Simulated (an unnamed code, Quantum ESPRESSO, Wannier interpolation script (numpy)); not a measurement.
# 1 ML Cr on Ir(111), fcc site, 1 substrate layers: intrinsic Hall effects

How large a transverse current does the Berry curvature of 1 ML Cr on Ir(111), fcc site, 1 substrate layers drive, and how does it follow the filling?

Main program and level: unnamed code; PBE, plane waves, spinors with spin–orbit coupling; Wannier interpolation.

## (1) Set-up

The cell holds 2 atoms: 1 Ir and 1 Cr. Cell: a = 2.709 Å, b = 2.709 Å, c = 16.120 Å, α = 90.0°, β = 90.0°, γ = 120.0°. pseudomorphic film on a typed substrate lattice, hard-sphere layer spacings, unrelaxed, 14 A of vacuum. Vacuum lies along c.

 

## (2) Self-consistent run

Anomalous and spin Hall currents need spin–orbit coupling here, so the states are spinors from the start. The run fixes the density and the energy scale for the windows of the Wannier step. With the coupling on, the direction of the moments lowers the symmetry and decides which components may be finite. A path through the zone is solved too, as a test for the model.

Starting order: parallel moments, majority spin along (0.00, 0.00, 1.00).

input.yaml

```yaml
crystal:
  lattice:
    - [2.709068, 0.0, 0.0]
    - [-1.354534, 2.346121, 0.0]
    - [0.0, 0.0, 16.120005]
  atoms:
    - { symbol: Ir, position: [0.0, 0.0, 0.434243] }
    - { symbol: Cr, position: [0.666667, 0.333333, 0.565757], spin: 2.5, spin_axis: [0.0, 0.0, 1.0] }
kpoints:
  mp_grid: { grid: [9, 9, 1] }
  band_path:
    path:
      - [0.0, 0.0, 0.0]
      - [0.5000000566, -7.55e-08, 0.0]
      - [0.3333333711, 0.3333332201, 0.0]
      - [0.0, 0.0, 0.0]
    npoints: 15
scf:
  occupations: { method: fermi_dirac, width: 0.05 }
  n_extra_bands: 23
  max_iter: 120
hamiltonian:
  xc: pbe
  pseudopotentials: { kind: nc_fr }
magnetization:
  noncollinear: true
  spin_orbit: true
basis:
  ecutwfc: 1020.0
output:
  write_bands: true
  eigenvalues: true
checkpoint:
  write: ck
```

The run is started by

```console
$ dft run input.yaml --threads 2 --pin off --max-ram 6144MiB --backend cpu --events-out ev --progress --plain --runs-dir out
```

Numbers of over 12 decimals in the logs are rounded to 6 here.

Log:

```text
Warning: the atoms were moved onto the symmetric positions of the space group found under crystal.symmetry.tolerance 1.0e-5 (fractional; no operation is sought that the atoms, as they stand in a round, miss by more than twice it, and no atom is moved by as much as it), and the run uses the moved positions. Before a round's move an operation carried an atom to 1.35e-6 Å from where it should land, the largest such dist [...]
Warning: basis.ecutwfc = 1020 eV is below the records' recommended 1278.935154 eV, and the density's cutoff is lower with it unless basis.ecutrho_ratio is high enough to keep the records' density cutoff: compare with a run at a higher cutoff
scf.n_extra_bands = 23 over 31 filled bands (N_el = 31.0): the run solves 54 bands
Engine: dft, aarch64-unknown-linux-gnu
Pseudopotentials: kind: nc_fr
Pseudopotential: Ir, nc_fr, valence charge 17, recommended cutoff 925.187132 eV (normal), Ir.nc_fr.paw (PseudoDojo's, or run here from an input of PseudoDojo's: the run reads no file of this project's for it)
Pseudopotential: Cr, nc_fr, valence charge 14, recommended cutoff 1278.935154 eV (normal), Cr.nc_fr.paw (PseudoDojo's, or run here from an input of PseudoDojo's: the run reads no file of this project's for it)
Functional definition: PBE
  parameter kappa = 0.804
  parameter beta = 0.066725
  exchange = pbe_x(kappa = kappa, mu = beta*pi^2/3)
  correlation = pbe_c(beta = beta)
Crystal: 2 atoms, lattice volume = 102.456 Å³
Basis set: ecut = 1020 eV, 7493 PW (Γ)
Bands: 54, of which v1, the nominal top of the filled ones, is band 31 counted from 1 (30 counted from 0)
Symmetry: 3 space group operations + 3 with time reversal
Magnetic group: BNS 156.51 (UNI 1281), of the structure as read, at distance tolerance 4.7e-5 Å
k-points: 19 of 81 (time reversal used)
Projection manifold: j_resolved (fully-relativistic pseudo-atomic orbitals)
Non-local potential: Ir, projectors of the file, l = 0: 2, l = 1: 4, l = 2: 4, l = 3: 4
Non-local potential: Cr, projectors of the file, l = 0: 2, l = 1: 4, l = 2: 4
Initial density: superposition of atomic densities (neutral atoms: chi_scale 0, normalization atom)
Starting moments: Σ|m| = 2.5 μB on 1 of 2 sites
Initial wavefunctions: pseudopotential atomic-orbital guess
Functional: x = pbe(κ = 0.804, μ = 0.219515), c = pbe(β = 0.066725)
SCF iter   1: F=—  HF=-5561.537029 eV  |F-HF|=—  |Δ(HF+E_count)|=         —  Δρ=1.27e-1  dr2=4.23e1  dr2_m=1.61e0  ethr=3.10e-3  |M|=1.91e0 ∫|m|=1.95e0 μB  |m|>n=1.2e-1 m-floor=1.2e-1 τ_xc=0.0e0 mc-row=1.2e-1  β_m=0.30  ⟨swp⟩=13.2  Hψ=8339  notcnv=0  defer=140
preconditioner: auto → none  [metal: Δε(μ)=0.070 eV  Ē_g=10.167 eV  σ=0.050 eV  W_gap=0.33  n_scr=10 (ndim 8)  ℏωp=14.2 eV  f_vac=0.614  D(μ)=2.36/eV (n_scr^D=10)  sad-step TF]
SCF iter   2: F=—  HF=-5559.744158 eV  |F-HF|=—  |Δ(HF+E_count)|=    1.79e0  Δρ=8.55e-2  dr2=2.33e1  dr2_m=2.20e-1  ethr=3.10e-3  |M|=1.94e0 ∫|m|=2.35e0 μB  |m|>n=5.4e-2 m-floor=5.6e-2 τ_xc=2.4e-3 mc-row=5.6e-2 uncertified=172  β_m=0.30  ⟨swp⟩=4.0  Hψ=2408  notcnv=0  defer=260
SCF iter   3: F=—  HF=-5559.469535 eV  |F-HF|=—  |Δ(HF+E_count)|=   2.75e-1  Δρ=6.63e-2  dr2=2.06e1  dr2_m=2.44e-1  ethr=3.10e-3  |M|=2.09e0 ∫|m|=2.21e0 μB  |m|>n=4.2e-2 m-floor=4.3e-2 τ_xc=4.7e-3 mc-row=4.3e-2 uncertified=156  β_m=0.30  ⟨swp⟩=4.9  Hψ=2430  notcnv=0  defer=242
SCF iter   4: F=—  HF=-5558.784948 eV  |F-HF|=—  |Δ(HF+E_count)|=   6.85e-1  Δρ=3.08e-2  dr2=4.88e0  dr2_m=8.59e-2  ethr=3.10e-3  |M|=1.86e0 ∫|m|=2.24e0 μB  |m|>n=2.0e-2 m-floor=2.2e-2 τ_xc=6.4e-3 mc-row=2.2e-2 uncertified=183  β_m=0.30  ⟨swp⟩=3.3  Hψ=1602  notcnv=0  defer=230
SCF iter   5: F=—  HF=-5558.757489 eV  |F-HF|=—  |Δ(HF+E_count)|=   2.75e-2  Δρ=2.31e-2  dr2=3.45e0  dr2_m=3.14e-2  ethr=3.10e-3  |M|=2.11e0 ∫|m|=2.41e0 μB  |m|>n=1.3e-2 m-floor=1.4e-2 τ_xc=7.5e-3 mc-row=1.4e-2 uncertified=453  β_m=1.00  ⟨swp⟩=2.4  Hψ=1322  notcnv=0  defer=224
SCF iter   6: F=—  HF=-5558.680686 eV  |F-HF|=—  |Δ(HF+E_count)|=   7.68e-2  Δρ=1.22e-2  dr2=2.42e-1  dr2_m=3.56e-2  ethr=3.10e-3  |M|=2.27e0 ∫|m|=2.61e0 μB  |m|>n=1.4e-3 m-floor=1.4e-3 τ_xc=1.1e-2 mc-row=1.4e-3 uncertified=4675  β_m=1.00  ⟨swp⟩=2.3  Hψ=1062  notcnv=0  defer=224
SCF iter   7: F=—  HF=-5558.696405 eV  |F-HF|=—  |Δ(HF+E_count)|=   1.57e-2  Δρ=1.00e-2  dr2=3.64e-1  dr2_m=5.57e-3  ethr=7.81e-4  |M|=2.33e0 ∫|m|=2.71e0 μB  |m|>n=1.4e-4 m-floor=1.4e-4 τ_xc=1.5e-2 mc-row=1.4e-4 uncertified=13824  β_m=1.00  ⟨swp⟩=3.0  Hψ=1360  notcnv=0  defer=231
SCF iter   8: F=—  HF=-5558.693416 eV  |F-HF|=—  |Δ(HF+E_count)|=   2.99e-3  Δρ=7.17e-3  dr2=7.44e-3  dr2_m=1.23e-2  ethr=7.81e-4  |M|=2.43e0 ∫|m|=2.83e0 μB  |m|>n=0.0e0 m-floor=0.0e0 τ_xc=1.8e-2 mc-row=0.0e0 uncertified=15724  β_m=1.00  ⟨swp⟩=1.2  Hψ=938  notcnv=0  defer=232
SCF iter   9: F=—  HF=-5558.700745 eV  |F-HF|=—  |Δ(HF+E_count)|=   7.33e-3  Δρ=5.82e-3  dr2=7.49e-3  dr2_m=8.15e-3  ethr=2.40e-5  |M|=2.52e0 ∫|m|=2.93e0 μB  |m|>n=0.0e0 m-floor=0.0e0 τ_xc=2.1e-2 mc-row=0.0e0 uncertified=10476  β_m=1.00  ⟨swp⟩=3.0  Hψ=1545  notcnv=0  defer=236
SCF iter  10: F=—  HF=-5558.703126 eV  |F-HF|=—  |Δ(HF+E_count)|=   2.38e-3  Δρ=2.86e-3  dr2=2.34e-4  dr2_m=2.06e-3  ethr=2.40e-5  |M|=2.55e0 ∫|m|=2.99e0 μB  |m|>n=0.0e0 m-floor=0.0e0 τ_xc=2.4e-2 mc-row=0.0e0 uncertified=21957  β_m=1.00  ⟨swp⟩=2.7  Hψ=1171  notcnv=0  defer=236
[...]
spin-set hold released at iteration 11 (site moments contracting): the magnetisation degrees of freedom join the quasi-Newton model from the next iteration; the mixer history was flushed
[...]
SCF iter  19: F=—  HF=-5558.704320 eV  |F-HF|=—  |Δ(HF+E_count)|=   6.34e-7  Δρ=1.06e-4  dr2=5.40e-6  dr2_m=4.67e-6  ethr=7.39e-8  |M|=2.59e0 ∫|m|=3.06e0 μB  |m|>n=9.1e-3 m-floor=9.8e-3 τ_xc=3.9e-2 mc-row=9.8e-3 uncertified=12730  β_m=0.41  ⟨swp⟩=2.4  Hψ=1180  notcnv=0  defer=232
SCF iter  20: F=—  HF=-5558.704322 eV  |F-HF|=—  |Δ(HF+E_count)|=   2.13e-6  Δρ=5.90e-5  dr2=3.16e-6  dr2_m=1.77e-6  ethr=1.74e-8  |M|=2.59e0 ∫|m|=3.06e0 μB  |m|>n=7.2e-4 m-floor=9.4e-4 τ_xc=4.0e-2 mc-row=9.4e-4 uncertified=8229  β_m=0.42  ⟨swp⟩=3.1  Hψ=1607  notcnv=0  defer=232
SCF iter  21: F=—  HF=-5558.704322 eV  |F-HF|=—  |Δ(HF+E_count)|=   5.12e-7  Δρ=4.37e-5  dr2=6.42e-7  dr2_m=9.23e-7  ethr=1.02e-8  |M|=2.59e0 ∫|m|=3.06e0 μB  |m|>n=0.0e0 m-floor=0.0e0 τ_xc=4.0e-2 mc-row=0.0e0 uncertified=4306  β_m=0.62  ⟨swp⟩=2.1  Hψ=1128  notcnv=0  defer=232
SCF iter  22: F=—  HF=-5558.704327 eV  |F-HF|=—  |Δ(HF+E_count)|=   4.74e-6  Δρ=1.73e-4  dr2=1.45e-4  dr2_m=1.68e-6  ethr=2.07e-9  |M|=2.59e0 ∫|m|=3.07e0 μB  |m|>n=0.0e0 m-floor=0.0e0 τ_xc=4.0e-2 mc-row=0.0e0 uncertified=1853  β_m=0.35  ⟨swp⟩=3.0  Hψ=1532  notcnv=0  defer=232  recentre
SCF iter  23: F=—  HF=-5558.704323 eV  |F-HF|=—  |Δ(HF+E_count)|=   3.72e-6  Δρ=2.80e-5  dr2=9.89e-7  dr2_m=2.88e-7  ethr=2.07e-9  |M|=2.59e0 ∫|m|=3.07e0 μB  |m|>n=0.0e0 m-floor=0.0e0 τ_xc=4.0e-2 mc-row=0.0e0 uncertified=2368  β_m=0.59  ⟨swp⟩=2.6  Hψ=1209  notcnv=0  defer=232
SCF iter  24: F=—  HF=-5558.704324 eV  |F-HF|=—  |Δ(HF+E_count)|=   3.33e-7  Δρ=1.29e-5  dr2=3.94e-7  dr2_m=7.49e-8  ethr=2.07e-9  |M|=2.59e0 ∫|m|=3.07e0 μB  |m|>n=0.0e0 m-floor=0.0e0 τ_xc=4.0e-2 mc-row=0.0e0 uncertified=2091  β_m=0.60  ⟨swp⟩=3.0  Hψ=1554  notcnv=0  defer=232
SCF iter  25: F=—  HF=-5558.704324 eV  |F-HF|=—  |Δ(HF+E_count)|=   6.52e-8  Δρ=5.81e-6  dr2=5.74e-8  dr2_m=2.16e-8  ethr=3.23e-10  |M|=2.59e0 ∫|m|=3.07e0 μB  |m|>n=0.0e0 m-floor=0.0e0 τ_xc=4.1e-2 mc-row=0.0e0 uncertified=1869  β_m=0.63  ⟨swp⟩=16.9  Hψ=6953  notcnv=0
iter 26 met the thresholds in force, and the SCF goes on: an eigenvalue changes by 0.80 meV, over its tolerance of 0.50 meV (output.eigenvalues, Limitations)
SCF iter  26: F=-5558.704324 eV  HF=-5558.704324 eV  |F-HF|=8.28e-9  |Δ(HF+E_count)|=   1.43e-8  Δρ=4.31e-6  dr2=1.49e-8  dr2_m=9.64e-9  ethr=1.85e-10  |M|=2.59e0 ∫|m|=3.07e0 μB  |m|>n=0.0e0 m-floor=0.0e0 τ_xc=4.1e-2 mc-row=0.0e0 uncertified=1753  β_m=0.76  ⟨swp⟩=4.7  Hψ=2553  notcnv=0
SCF iter  27: F=-5558.704324 eV  HF=-5558.704324 eV  |F-HF|=1.41e-8  |Δ(HF+E_count)|=   8.36e-9  Δρ=2.04e-6  dr2=1.52e-8  dr2_m=1.11e-9  ethr=4.82e-11  |M|=2.59e0 ∫|m|=3.07e0 μB  |m|>n=0.0e0 m-floor=0.0e0 τ_xc=4.1e-2 mc-row=0.0e0 uncertified=1743  ⟨swp⟩=3.9  Hψ=3427  notcnv=0
SCF 1 converged in 27 iterations: F = -5558.704324 eV  dr2 = 1.52e-8
NSCF: frozen V_eff on 46 k-points
SCF converged after 27 iterations
an eigenvalue changed by more than its tolerance at an iteration that met the thresholds in force, so the SCF went on 1 time: the last check found none over its tolerance
Magnetization: |M| = 2.5919 μB,  M = (+0.0000, +0.0000, +2.5919) μB
Absolute magnetization: 3.0658 μB (∫|m|)
  site 0: m = (-0.0000, -0.0000, -0.2087) μB, |m| = 0.2087 μB  (R = 1.09 Å)
  site 1: m = (+0.0000, +0.0000, +2.4258) μB, |m| = 2.4258 μB  (R = 1.09 Å)
Free energy (F): -5558.704324 eV
Harris-Foulkes:  -5558.704324 eV  (|F-HF|=1.41e-8)
Internal energy: -5558.679290 eV  (E = F + TS)
E sigma→0 (E₀):  -5558.691807 eV
Entropy (-TS):   -0.025034 eV (-12.517 meV/atom)
Fermi energy:    2.465101 eV
--- Per-component energies (eV) ---
  E_band       = -849.284035
  E_kinetic    = 1929.833144
  E_local      = -24444.751008  (includes V_loc(G=0)·N_el)
  E_nonlocal   = -22.956551
  E_hartree    = 11237.864745
  E_xc         = -953.759204
  E_vxc        = -787.137931  (∫ρ·V_xc dr)
  E_ewald      = 6695.089585
  E_smearing   = -0.025034  (= −TS)
  E_closure    = 0.000000  (closes the sum)
  Σ components = -5558.704324   (vs F -5558.704324, Δ=0.00e0)
--- Band table (eV; the first three rows and the last of 19) ---
  k-point 0: bands = [... 27 lower, 0.9511, 0.9791, 1.7832, 2.0132, 2.0731, 2.2410, 2.5587, 2.7064, ... 19 higher]
  k-point 1: bands = [... 27 lower, 0.9493, 1.0928, 1.2831, 1.6315, 1.9226, 2.0325, 2.2970, 2.9552, ... 19 higher]
  k-point 2: bands = [... 27 lower, 1.0899, 1.2832, 1.3883, 1.5299, 1.7860, 2.1213, 2.8443, 2.8760, ... 19 higher]
  k-point 18: bands = [... 27 lower, 0.7699, 2.0461, 2.5050, 2.6179, 2.8961, 2.9809, 3.9109, 4.0405, ... 19 higher]
```

Elapsed: 2.5 min, on 2 threads of Arm Neoverse V2, shared host; peak memory 1.3 GiB.

In the SCF lines HF is the Harris–Foulkes energy and dr2 the Hartree energy of the density residual, in eV; the loop may stop once dr2 is under the threshold and the program's other checks hold. Hψ counts applications of the Hamiltonian.

This step gave:

```
Fermi energy  : 2.465 eV
magnetization : 2.592 μB
```

Spin moment about the atom, smooth weight 0.5 Å wide by atom:

| atom | x (μB) | y (μB) | z (μB) | size |
| --- | --- | --- | --- | --- |
| Ir1 | 0.00 | 0.00 | -0.16 | 0.16 |
| Cr2 | 0.00 | 0.00 | 2.32 | 2.32 |

The run ends ferromagnetic, in the typed pattern.

The cutoff lies under the one recommended for these potentials, to save time; total energies need not be converged at it.

## (3) The Wannier set

Hall sums need up to millions of k-points, far too many to solve directly. Wannier functions carry the Hamiltonian from a coarse mesh to any point. States in the frozen window are kept exactly on the mesh, and the wide outer window gives the s and p orbitals states to project on.

Trial orbitals: Ir 6s, Ir 6p, Ir 5d, Cr 4s, Cr 4p and Cr 3d (36 spinor functions). The windows are counted from the Fermi energy of the run before: outer to 38.0 eV above it, frozen to 3.0 eV.

input.yaml, the sections that differ from step 2:

```yaml
kpoints:
  mp_grid: { grid: [9, 9, 1] }
checkpoint:
  read: ck
  post_process_only: true
output:
  wannier:
    kmesh: [6, 6, 1]
    projections:
      - { species: Ir, l: s, shell: 6 }
      - { species: Ir, l: p, shell: 6 }
      - { species: Ir, l: d, shell: 5 }
      - { species: Cr, l: s, shell: 4 }
      - { species: Cr, l: p, shell: 4 }
      - { species: Cr, l: d, shell: 3 }
    seedname: w
    disentanglement:
      window: [-6.14, 40.47]
      frozen_window: [-6.14, 5.47]
      conv_tol: 1.0e-07
      mix: 0.5
    minimise: true
    conv_tol: 1.0e-05
    max_iter: 1500
    write_tb: true
    ahc: { kmesh: [18, 18, 1], sigma_tolerance_s_per_cm: 50.0 }
# crystal, scf, hamiltonian, magnetization, basis: as in step 2
```

Log:

```text
[...]
Ir: the file doesn't list 6p, so it is added from the neutral free atom
Cr: the file doesn't list 4p, so it is added from the neutral free atom
[...]
Crystal: 2 atoms, lattice volume = 102.456 Å³
Basis set: ecut = 1020 eV, 7493 PW (Γ)
Bands: 54, of which v1, the nominal top of the filled ones, is band 31 counted from 1 (30 counted from 0)
Symmetry: 3 space group operations + 3 with time reversal
[...]
k-points: 19 of 81 (time reversal used)
Projection manifold: j_resolved (fully-relativistic pseudo-atomic orbitals)
[...]
Stability of the state it starts from, as read at its close in the noncollinear treatment: not read negative (Ritz values of 1 − χ₀K, real part plus size of imaginary part, from 0.39 to 0.41, by the mixing steps under the symmetry group of the SCF that read it, where an eigenvalue check first deferred convergence)
Starting moments: Σ|m| = 2.5 μB on 1 of 2 sites; this step starts from the density that it was given
[...]
NSCF: frozen V_eff on 19 k-points
SCF 1: post-processed at a frozen density
[...]
the Wannier pass solved 12 of the 36 points of its mesh, and has the states at the others by symmetry: states obtained by the crystal's operations at points that were solved too leave a residual of 3.84e-13 eV (read by the count's bands and the next), within 1.11e-5 eV
[...]
post-processed at a frozen density (a non-self-consistent diagonalisation pass)
Frozen density: held to its close (this run's Kohn–Sham map moves it by 1.002 times the closing residual that it is held to, a close tighter than 2.5e-8 e/Å³ being held as that figure; up to 4 times is held)
Magnetization: |M| = 2.5919 μB,  M = (+0.0000, +0.0000, +2.5919) μB
Absolute magnetization: 3.0658 μB (∫|m|)
  site 0: m = (-0.0000, -0.0000, -0.2086) μB, |m| = 0.2086 μB  (R = 1.09 Å)
  site 1: m = (+0.0000, +0.0000, +2.4258) μB, |m| = 2.4258 μB  (R = 1.09 Å)
Free energy (F): -5558.704324 eV
[...]
Internal energy: -5558.679290 eV  (E = F + TS)
E sigma→0 (E₀):  -5558.691807 eV
Entropy (-TS):   -0.025034 eV (-12.517 meV/atom)
Fermi energy:    2.465101 eV
[...]
--- Band table (eV; the first three rows and the last of 19) ---
  k-point 0: bands = [... 27 lower, 0.9511, 0.9791, 1.7832, 2.0132, 2.0731, 2.2410, 2.5587, 2.7064, ... 19 higher]
  k-point 1: bands = [... 27 lower, 0.9493, 1.0928, 1.2831, 1.6315, 1.9226, 2.0325, 2.2970, 2.9552, ... 19 higher]
  k-point 2: bands = [... 27 lower, 1.0899, 1.2832, 1.3883, 1.5299, 1.7860, 2.1213, 2.8443, 2.8760, ... 19 higher]
  k-point 18: bands = [... 27 lower, 0.7699, 2.0461, 2.5050, 2.6179, 2.8961, 2.9809, 3.9109, 4.0405, ... 19 higher]
Wannier search: line search 1 of at most 1500: gauge-dependent spread (as the search counts it) 25.0981959 Å², largest recent change 1.3e1 Å² and fall left 1.3e0 Å² against conv_tol 1.0e-5 Å², 0 stops escaped
WARN: <dir> 176 periodic images of 176 elements of H(R) lie 4.88e-4 to 1.95e-3 Å beyond their element's nearest image, near the 9.77e-4 Å window within which an element is shared among its images; whether they share it moves the interpolated H(k) by 1.6e-2 eV (Frobenius norm, root mean square over the Brillouin zone); at the model's own mesh points H(k) does not change
```

Run time: 8.5 min. Hardware: 2 threads; peak memory 2.7 GiB.

Numbers from this step:

```
gauge-invariant spread                         : 28.90 Å²
total spread                                   : 33.47 Å²
line searches of the spread                    : 70
subspace iterations                            : 779
mean miss of frozen states between mesh points : 0.01078 eV
```

w.ahc.toml

```text
mesh = [18, 18, 1]
sigma_tolerance_s_per_cm = 50.0
# the errors of sigma are of its sum over the zone: they say nothing of the Wannier model that is summed
dis_n_iter = 779
dis_converged = true
minimise_n_iter = 70
minimise_converged = true
minimise_end = "settled"
b_vectors_match_mmn = true
fermi_source = "both-meshes"

[[fermi]]
fermi_ev = 2.4643
sigma_source = "wannier-interpolation"
sigma_s_per_cm = [0.9961, -0.3425, -221.9181]

[fermi.scan]
fermi_ev = 2.4643
bz_sum = "stratified"
sigma_s_per_cm = [0.9961, -0.3425, -221.9181]
sigma_error_s_per_cm = [1.4636, 0.8714, 9.8086]
stratified_sigma_s_per_cm = [0.9961, -0.3425, -221.9181]
stratified_standard_error_s_per_cm = [1.4636, 0.8714, 9.8086]
near_crossing_error_s_per_cm = 13.6410
filled_states_min_max = [12, 18]
cells_refined = 0

[fermi.scan.terms_ang2]
omega_bar = [0.0000, -0.0000, 0.0062]
d_a = [-0.0042, 0.0014, -0.0129]
d_d = [0.0000, 0.0000, 0.9408]
```

(Continued in part 2 of 2.)

[Logs and program files are shortened in this print: banners, set-up blocks, solver, clock and traceback lines can be left out without a mark of their own.]

[Logs are printed without paths, hosts, clocks, repeated set-up lines and the standing remarks that a program may print on its own settings, such as how far it seeks lower states.]

[Hosts, paths, dates, database ids (printed as entryN), source tags and the programs' standing remarks are cut or masked in the printed files.]

[Where a cell is said to come from a database of computed structures, the database is the Materials Project.]

[Lattice constants of own cells that a recipe calls measured were typed without a cited source.]

[This study's Quantum ESPRESSO runs used version 7.5.]
